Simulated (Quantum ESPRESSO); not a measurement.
# ZnH2 (invented, CdI2 type): deformation potentials from strained cells, part 2 of 3

Wanted: volume and shear deformation potentials of ZnH2 (invented, CdI2 type), with elastic constants from the same runs. The cell was relaxed beforehand at this level; its volume lies 35.0 % under that of the starting entry.

Quantum ESPRESSO 7.5; DFT PBEsol, scalar-relativistic, plane waves, GBRV ultrasoft pseudopotentials.

So far. Step 2 (Ground state): At this level the gap is 1.72 eV on the k-mesh of the self-consistent run, which can miss the band edges. Step 3 (Effective masses): The refined gap is 1.686 eV, 39 meV under the value on the ground-state mesh, which misses an extremum.

### 8. Ground state of the strained cell: along x, +1 %

A stretch along x gives the potentials and stresses for that axis.

The cell differs from the one that the last finished run ended in (a 2.711 → 2.766 Å, b 2.711 → 2.746 Å, c 4.220 → 4.262 Å, γ 120.0 → 120.2°).

Contents of relax.in:

```
 &control
    calculation='relax',
    prefix='x',
    outdir='./tmp',
    pseudo_dir='./pseudo',
    tprnfor=.true.,
    tstress=.true.,
    forc_conv_thr=1.5d-04,
    etot_conv_thr=1.0d-06,
    nstep=40,
 /
 &system
    ibrav=0,
    nat=3,
    ntyp=2,
    ecutwfc=45.0,
    ecutrho=270.0,
    occupations='fixed',
    nbnd=13,
 /
 &electrons
    conv_thr=1.0d-10,
    mixing_beta=0.7,
    electron_maxstep=100,
 /
 &ions
 /
ATOMIC_SPECIES
 Zn     65.3800  Zn.upf
 H       1.0080  H.upf
CELL_PARAMETERS angstrom
     2.766210426    0.000000000    0.000000000
    -1.383105213    2.371889605    0.000000000
     0.000000000    0.000000000    4.262202434
ATOMIC_POSITIONS crystal
 Zn     0.000000000   0.000000000   0.000000000
 H      0.333333333   0.666666667   0.231082425
 H      0.666666667   0.333333333   0.768917575
K_POINTS automatic
 9 9 4 0 0 0
```

On the command line:

```
$ OMP_NUM_THREADS=1 mpirun -n 4 pw.x -nk 4 -in relax.in > relax.out
```

The log of the run:

```text
[banner, memory and clock lines left out]
Program PWSCF v.7.5

     Message from routine setup:
     using ibrav=0 with symmetry is DISCOURAGED, use correct ibrav instead

     G-vector sticks info

     bravais-lattice index     =            0
     lattice parameter (alat)  =       5.2274  a.u.
     unit-cell volume          =     188.7167 (a.u.)^3
     number of atoms/cell      =            3
     number of atomic types    =            2
     number of electrons       =        22.00
[...]
bfgs converged in   7 scf cycles and   6 bfgs steps
     (criteria: energy <  1.0E-06 Ry, force <  1.5E-04 Ry/Bohr)

     End of BFGS Geometry Optimization

     Final energy             =    -463.4817912633 Ry

     File ./tmp/x.bfgs deleted, as requested
Begin final coordinates

ATOMIC_POSITIONS (crystal)
[...]
H                0.3329432763        0.6658865536        0.2295227386
H                0.6670567237        0.3341134464        0.7704772614
End final coordinates

     XML data file, charge density, pseudopotentials, collected wavefunctions
[key lines of the parts left out:]
!    total energy              =    -463.48179126 Ry
convergence has been achieved in   5 iterations
```

Elapsed: 24 s, on 4 MPI ranks of Arm Neoverse V1, shared host; peak memory 0.15 GiB.

Relaxation path:

| step | energy less that of the first step (eV) | largest force (eV/Å) |
| --- | --- | --- |
| 1 | 0.0000 | 0.0324 |
| 2 | 0.0000 | 0.0293 |
| 3 | -0.0001 | 0.0258 |
| 4 | -0.0001 | 0.0207 |
| 5 | -0.0002 | 0.0129 |
| 6 | -0.0002 | 0.0017 |
| 7 | -0.0002 | 0.0010 |

The relaxed structure:

```
CELL_PARAMETERS angstrom
2.76621 0.00000 0.00000
-1.38311 2.37189 0.00000
0.00000 0.00000 4.26220
ATOMIC_POSITIONS crystal
Zn 0.00000 0.00000 0.00000
H 0.33294 0.66589 0.22952
H 0.66706 0.33411 0.77048
```

From the first step to the last the energy fell by 0.000 eV, and the largest move was 0.007 Å (H3 and 1 other atom alike).

### 9. Strained cell: along x, +1 %

Contents of bands.in:

```
 &control
  verbosity = 'high'
    calculation='bands',
    prefix='x',
    outdir='./tmp',
    pseudo_dir='./pseudo',
 /
 &system
  nbnd = 17
    ibrav=0,
    nat=3,
    ntyp=2,
    ecutwfc=45.0,
    ecutrho=270.0,
    occupations='fixed',
 /
 &electrons
  diago_full_acc = .true.
  diago_thr_init = 1.0d-9
    conv_thr=1.0d-10,
    mixing_beta=0.7,
    electron_maxstep=100,
 /
 ATOMIC_SPECIES
 Zn     65.3800  Zn.upf
 H       1.0080  H.upf
CELL_PARAMETERS angstrom
     2.766210426    0.000000000    0.000000000
    -1.383105213    2.371889605    0.000000000
     0.000000000    0.000000000    4.262202434
ATOMIC_POSITIONS crystal
 Zn     0.000000000   0.000000000   0.000000000
 H      0.332943276   0.665886554   0.229522739
 H      0.667056724   0.334113446   0.770477261
K_POINTS crystal
 7
   0.333333333  0.333333333  0.000000000 1
  -0.440545954  0.440545954  0.418046812 1
   0.000000000 -0.440545954  0.418046812 1
  -0.440545954  0.000000000 -0.418046812 1
  -0.469560275  0.234780138  0.000000000 1
  -0.234780138 -0.234780138  0.000000000 1
  -0.234780138  0.469560275  0.000000000 1
```

On the command line:

```
$ OMP_NUM_THREADS=1 mpirun -n 4 pw.x -nk 4 -in bands.in > bands.out
```

The log of the run:

```text
[banner, memory and clock lines left out]
Program PWSCF v.7.5

     Atomic positions and unit cell read from directory:
     ./tmp/x.save/

     Message from routine setup:
     using ibrav=0 with symmetry is DISCOURAGED, use correct ibrav instead

     G-vector sticks info

     bravais-lattice index     =            0
     lattice parameter (alat)  =       5.2274  a.u.
     unit-cell volume          =     188.7167 (a.u.)^3
     number of atoms/cell      =            3
     number of atomic types    =            2
     number of electrons       =        22.00
[...]
k =-0.4405 0.2569 0.2713 (   955 PWs)   bands (ev):

  -119.4483 -73.7834 -73.7790 -73.7693  -2.1088  -1.2438  -0.5989  -0.5140
[...]
21.6463

          k = 0.0000-0.5138 0.2713 (   956 PWs)   bands (ev):

[...]
21.6630

          k =-0.4405-0.2569-0.2713 (   955 PWs)   bands (ev):

[...]
21.6463

     [... levels at further points cut ...]
          k =-0.2348 0.4107 0.0000 (   962 PWs)   bands (ev):

  -119.4483 -73.7808 -73.7786 -73.7726  -1.6485  -1.4327  -0.9963  -0.7066
    -0.5375   0.8463   5.7365   9.6213  11.2802  13.2440  16.3028  17.3792
    21.0532

     XML data file, pseudopotentials, collected wavefunctions
```

It took 1 s on 4 MPI ranks; peak memory 0.15 GiB.

From the highest filled level of the list; bands 1 to 11 are filled. Levels at the listed points:

| k1 | k2 | k3 | band 9 (eV) | band 10 (eV) | band 11 (eV) | band 12 (eV) | band 13 (eV) | band 14 (eV) |
| --- | --- | --- | --- | --- | --- | --- | --- | --- |
| 0.3333 | 0.3333 | 0 | -6.287 | -1.718 | -1.709 | 1.619 | 7.52 | 7.551 |
| -0.4405 | 0.4405 | 0.418 | -5.998 | -4.765 | -0.9647 | 2.216 | 4.151 | 11.31 |
| 0 | -0.4405 | 0.418 | -5.992 | -4.711 | -0.8468 | 2.302 | 4.245 | 11.02 |
| -0.4405 | 0 | -0.418 | -5.998 | -4.765 | -0.9647 | 2.216 | 4.151 | 11.31 |
| -0.4696 | 0.2348 | 0 | -6.279 | -4.917 | -0.0523 | 3.925 | 5.516 | 7.467 |
| -0.2348 | -0.2348 | 0 | -6.274 | -4.89 | 0 | 3.885 | 5.544 | 7.508 |
| -0.2348 | 0.4696 | 0 | -6.274 | -4.89 | 0 | 3.885 | 5.544 | 7.508 |

### 10. Ground state of the strained cell: along x, -1 %

The opposite sign, so that central differences cancel the even orders.

The cell differs from the one that the last finished run ended in (a 2.766 → 2.711 Å, b 2.746 → 2.732 Å, γ 120.2 → 119.8°).

Changes to relax.in since step 8:

```diff
@@ -31,4 +31,4 @@
 CELL_PARAMETERS angstrom
-     2.766210426    0.000000000    0.000000000
-    -1.383105213    2.371889605    0.000000000
+     2.711433982    0.000000000    0.000000000
+    -1.355716991    2.371889605    0.000000000
      0.000000000    0.000000000    4.262202434
```

On the command line:

```
$ OMP_NUM_THREADS=1 mpirun -n 4 pw.x -nk 4 -in relax.in > relax.out
```

The log of the run:

```text
[banner, memory and clock lines left out]
Program PWSCF v.7.5

     Message from routine setup:
     using ibrav=0 with symmetry is DISCOURAGED, use correct ibrav instead

     G-vector sticks info

     bravais-lattice index     =            0
     lattice parameter (alat)  =       5.1239  a.u.
     unit-cell volume          =     184.9797 (a.u.)^3
     number of atoms/cell      =            3
     number of atomic types    =            2
     number of electrons       =        22.00
[...]
bfgs converged in   7 scf cycles and   6 bfgs steps
     (criteria: energy <  1.0E-06 Ry, force <  1.5E-04 Ry/Bohr)

     End of BFGS Geometry Optimization

     Final energy             =    -463.4817610036 Ry

     File ./tmp/x.bfgs deleted, as requested
Begin final coordinates

ATOMIC_POSITIONS (crystal)
[...]
H                0.3336651197        0.6673302404        0.2326085339
H                0.6663348803        0.3326697596        0.7673914661
End final coordinates

     XML data file, charge density, pseudopotentials, collected wavefunctions
[key lines of the parts left out:]
!    total energy              =    -463.48176100 Ry
convergence has been achieved in   5 iterations
```

Run time: 23 s. Hardware: 4 MPI ranks; peak memory 0.15 GiB.

The steps of the relaxation:

| step | energy less that of the first step (eV) | largest force (eV/Å) |
| --- | --- | --- |
| 1 | 0.0000 | 0.0321 |
| 2 | 0.0000 | 0.0289 |
| 3 | -0.0001 | 0.0254 |
| 4 | -0.0001 | 0.0202 |
| 5 | -0.0002 | 0.0123 |
| 6 | -0.0002 | 0.0016 |
| 7 | -0.0002 | 0.0014 |

Final coordinates:

```cif
data_structure
_symmetry_space_group_name_H-M 'P 1'
_symmetry_Int_Tables_number 1
_cell_length_a 2.7114
_cell_length_b 2.7320
_cell_length_c 4.2622
_cell_angle_alpha 90.000
_cell_angle_beta 90.000
_cell_angle_gamma 119.751
_cell_volume 27.41
loop_
_atom_site_label
_atom_site_type_symbol
_atom_site_fract_x
_atom_site_fract_y
_atom_site_fract_z
_atom_site_occupancy
Zn1 Zn 0.00000 0.00000 0.00000 1
H2 H 0.33367 0.66733 0.23261 1
H3 H 0.66633 0.33267 0.76739 1
```

From the first step to the last the energy fell by 0.000 eV, and the largest move was 0.007 Å (H2 and 1 other atom alike).

### 11. Strained cell: along x, -1 %

Changes to bands.in since step 9:

```diff
@@ -27,4 +27,4 @@
 CELL_PARAMETERS angstrom
-     2.766210426    0.000000000    0.000000000
-    -1.383105213    2.371889605    0.000000000
+     2.711433982    0.000000000    0.000000000
+    -1.355716991    2.371889605    0.000000000
      0.000000000    0.000000000    4.262202434
@@ -32,4 +32,4 @@
  Zn     0.000000000   0.000000000   0.000000000
- H      0.332943276   0.665886554   0.229522739
- H      0.667056724   0.334113446   0.770477261
+ H      0.333665120   0.667330240   0.232608534
+ H      0.666334880   0.332669760   0.767391466
 K_POINTS crystal
```

On the command line:

```
$ OMP_NUM_THREADS=1 mpirun -n 4 pw.x -nk 4 -in bands.in > bands.out
```

The log of the run:

```text
[banner, memory and clock lines left out]
Program PWSCF v.7.5

     Atomic positions and unit cell read from directory:
     ./tmp/x.save/

     Message from routine setup:
     using ibrav=0 with symmetry is DISCOURAGED, use correct ibrav instead

     G-vector sticks info

     bravais-lattice index     =            0
     lattice parameter (alat)  =       5.1239  a.u.
     unit-cell volume          =     184.9797 (a.u.)^3
     number of atoms/cell      =            3
     number of atomic types    =            2
     number of electrons       =        22.00
[...]
k =-0.4405 0.2518 0.2659 (   931 PWs)   bands (ev):

  -119.2573 -73.5957 -73.5845 -73.5800  -1.9628  -1.0895  -0.4085  -0.3133
[...]
21.9401

          k = 0.0000-0.5036 0.2659 (   938 PWs)   bands (ev):

[...]
21.9339

          k =-0.4405-0.2518-0.2659 (   931 PWs)   bands (ev):

[...]
21.9401

     [... levels at further points cut ...]
          k =-0.2348 0.4026 0.0000 (   945 PWs)   bands (ev):

  -119.2574 -73.5917 -73.5846 -73.5831  -1.4813  -1.2959  -0.8249  -0.5214
    -0.3472   1.0413   5.9476  10.0351  11.5264  13.3485  16.6160  17.7412
    21.3741

     XML data file, pseudopotentials, collected wavefunctions
```

It took 1 s on 4 MPI ranks; peak memory 0.15 GiB; 3.9 s of CPU time.

From the highest filled level of the list; bands 1 to 11 are filled. Levels at the listed points:

| k1 | k2 | k3 | band 9 (eV) | band 10 (eV) | band 11 (eV) | band 12 (eV) | band 13 (eV) | band 14 (eV) |
| --- | --- | --- | --- | --- | --- | --- | --- | --- |
| 0.3333 | 0.3333 | 0 | -6.354 | -1.72 | -1.713 | 1.706 | 7.466 | 7.495 |
| -0.4405 | 0.4405 | 0.418 | -6.047 | -4.807 | -0.8973 | 2.251 | 4.182 | 11.32 |
| 0 | -0.4405 | 0.418 | -6.053 | -4.864 | -1.015 | 2.159 | 4.084 | 11.63 |
| -0.4405 | 0 | -0.418 | -6.047 | -4.807 | -0.8973 | 2.251 | 4.182 | 11.32 |
| -0.4696 | 0.2348 | 0 | -6.344 | -4.933 | 0 | 3.997 | 5.547 | 7.387 |
| -0.2348 | -0.2348 | 0 | -6.35 | -4.961 | -0.0551 | 4.032 | 5.524 | 7.346 |
| -0.2348 | 0.4696 | 0 | -6.35 | -4.961 | -0.0551 | 4.032 | 5.524 | 7.346 |

### 12. Ground state of the strained cell: along z, +1 %

A stretch along z gives the potentials and stresses for that axis.

The cell differs from the one that the last finished run ended in (a 2.711 → 2.739 Å, b 2.732 → 2.739 Å, c 4.262 → 4.305 Å, γ 119.8 → 120.0°).

Changes to relax.in since step 10:

```diff
@@ -31,5 +31,5 @@
 CELL_PARAMETERS angstrom
-     2.711433982    0.000000000    0.000000000
-    -1.355716991    2.371889605    0.000000000
-     0.000000000    0.000000000    4.262202434
+     2.738822204    0.000000000    0.000000000
+    -1.369411102    2.371889605    0.000000000
+     0.000000000    0.000000000    4.304824458
 ATOMIC_POSITIONS crystal
```

On the command line:

```
$ OMP_NUM_THREADS=1 mpirun -n 4 pw.x -nk 4 -in relax.in > relax.out
```

The log of the run:

```text
[banner, memory and clock lines left out]
Program PWSCF v.7.5

     Message from routine setup:
     using ibrav=0 with symmetry is DISCOURAGED, use correct ibrav instead

     G-vector sticks info

     bravais-lattice index     =            0
     lattice parameter (alat)  =       5.1756  a.u.
     unit-cell volume          =     188.7167 (a.u.)^3
     number of atoms/cell      =            3
     number of atomic types    =            2
     number of electrons       =        22.00
[...]
bfgs converged in   7 scf cycles and   6 bfgs steps
     (criteria: energy <  1.0E-06 Ry, force <  1.5E-04 Ry/Bohr)

     End of BFGS Geometry Optimization

     Final energy             =    -463.4818649822 Ry

     File ./tmp/x.bfgs deleted, as requested
Begin final coordinates

ATOMIC_POSITIONS (crystal)
[...]
H                0.3333333330        0.6666666670        0.2288327950
H                0.6666666670        0.3333333330        0.7711672050
End final coordinates

     XML data file, charge density, pseudopotentials, collected wavefunctions
[key lines of the parts left out:]
!    total energy              =    -463.48186498 Ry
convergence has been achieved in   5 iterations
```

The job ended after 13 s (4 MPI ranks; peak memory 0.15 GiB; 51 s of CPU time).

### 13. Strained cell: along z, +1 %

Changes to bands.in since step 11:

```diff
@@ -27,9 +27,9 @@
 CELL_PARAMETERS angstrom
-     2.711433982    0.000000000    0.000000000
-    -1.355716991    2.371889605    0.000000000
-     0.000000000    0.000000000    4.262202434
+     2.738822204    0.000000000    0.000000000
+    -1.369411102    2.371889605    0.000000000
+     0.000000000    0.000000000    4.304824458
 ATOMIC_POSITIONS crystal
  Zn     0.000000000   0.000000000   0.000000000
- H      0.333665120   0.667330240   0.232608534
- H      0.666334880   0.332669760   0.767391466
+ H      0.333333333   0.666666667   0.228832795
+ H      0.666666667   0.333333333   0.771167205
 K_POINTS crystal
```

On the command line:

```
$ OMP_NUM_THREADS=1 mpirun -n 4 pw.x -nk 4 -in bands.in > bands.out
```

The log of the run:

```text
[banner, memory and clock lines left out]
Program PWSCF v.7.5

     Atomic positions and unit cell read from directory:
     ./tmp/x.save/

     Message from routine setup:
     using ibrav=0 with symmetry is DISCOURAGED, use correct ibrav instead

     G-vector sticks info

     bravais-lattice index     =            0
     lattice parameter (alat)  =       5.1756  a.u.
     unit-cell volume          =     188.7167 (a.u.)^3
     number of atoms/cell      =            3
     number of atomic types    =            2
     number of electrons       =        22.00
[...]
k =-0.4405 0.2543 0.2660 (   955 PWs)   bands (ev):

  -119.4661 -73.8027 -73.7950 -73.7880  -2.1481  -1.2772  -0.6166  -0.5286
[...]
21.5062

          k = 0.0000-0.5087 0.2660 (   955 PWs)   bands (ev):

[...]
21.5062

          k =-0.4405-0.2543-0.2660 (   955 PWs)   bands (ev):

[...]
21.5062

     [... levels at further points cut ...]
          k =-0.2348 0.4067 0.0000 (   959 PWs)   bands (ev):

  -119.4661 -73.7992 -73.7950 -73.7911  -1.6792  -1.4714  -1.0247  -0.7272
    -0.5522   0.8441   5.7105   9.7350  11.2531  13.1503  16.2721  17.3699
    21.0778

     XML data file, pseudopotentials, collected wavefunctions
```

Elapsed: 1 s, on 4 MPI ranks; peak memory 0.15 GiB; 3.8 s of CPU time.

From the highest filled level of the list; bands 1 to 11 are filled. Levels at the listed points:

| k1 | k2 | k3 | band 9 (eV) | band 10 (eV) | band 11 (eV) | band 12 (eV) | band 13 (eV) | band 14 (eV) |
| --- | --- | --- | --- | --- | --- | --- | --- | --- |
| 0.3333 | 0.3333 | 0 | -6.273 | -1.655 | -1.655 | 1.73 | 7.494 | 7.494 |
| -0.4405 | 0.4405 | 0.418 | -5.977 | -4.75 | -0.886 | 2.301 | 4.243 | 11.35 |
| 0 | -0.4405 | 0.418 | -5.977 | -4.75 | -0.886 | 2.301 | 4.243 | 11.35 |
| -0.4405 | 0 | -0.418 | -5.977 | -4.75 | -0.886 | 2.301 | 4.243 | 11.35 |
| -0.4696 | 0.2348 | 0 | -6.263 | -4.866 | 0 | 4.024 | 5.543 | 7.44 |
| -0.2348 | -0.2348 | 0 | -6.263 | -4.866 | 0 | 4.024 | 5.543 | 7.44 |
| -0.2348 | 0.4696 | 0 | -6.263 | -4.866 | 0 | 4.024 | 5.543 | 7.44 |

### 14. Ground state of the strained cell: along z, -1 %

The same strain reversed: the difference of the two runs gives the linear term.

The cell differs from the one that the last finished run ended in (c 4.305 → 4.220 Å).

Changes to relax.in since step 12:

```diff
@@ -33,3 +33,3 @@
     -1.369411102    2.371889605    0.000000000
-     0.000000000    0.000000000    4.304824458
+     0.000000000    0.000000000    4.219580410
 ATOMIC_POSITIONS crystal
```

On the command line:

```
$ OMP_NUM_THREADS=1 mpirun -n 4 pw.x -nk 4 -in relax.in > relax.out
```

The log of the run:

```text
[banner, memory and clock lines left out]
Program PWSCF v.7.5

     Message from routine setup:
     using ibrav=0 with symmetry is DISCOURAGED, use correct ibrav instead

     G-vector sticks info

     bravais-lattice index     =            0
     lattice parameter (alat)  =       5.1756  a.u.
     unit-cell volume          =     184.9797 (a.u.)^3
     number of atoms/cell      =            3
     number of atomic types    =            2
     number of electrons       =        22.00
[...]
bfgs converged in   7 scf cycles and   6 bfgs steps
     (criteria: energy <  1.0E-06 Ry, force <  1.5E-04 Ry/Bohr)

     End of BFGS Geometry Optimization

     Final energy             =    -463.4818173242 Ry

     File ./tmp/x.bfgs deleted, as requested
Begin final coordinates

ATOMIC_POSITIONS (crystal)
[...]
H                0.3333333330        0.6666666670        0.2332854010
H                0.6666666670        0.3333333330        0.7667145990
End final coordinates

     XML data file, charge density, pseudopotentials, collected wavefunctions
[key lines of the parts left out:]
!    total energy              =    -463.48181732 Ry
convergence has been achieved in   5 iterations
```

The job ended after 12 s (4 MPI ranks; peak memory 0.15 GiB).

[end of part 2 of 3]

[Launcher and loader lines and one remark on files are left out of these logs.]

[Logs are printed without paths, hosts, clocks, repeated set-up lines and the standing remarks that a program may print on its own settings, such as how far it seeks lower states.]

[Hosts, paths, dates, database ids (printed as entryN), source tags and the programs' standing remarks are cut or masked in the printed files.]
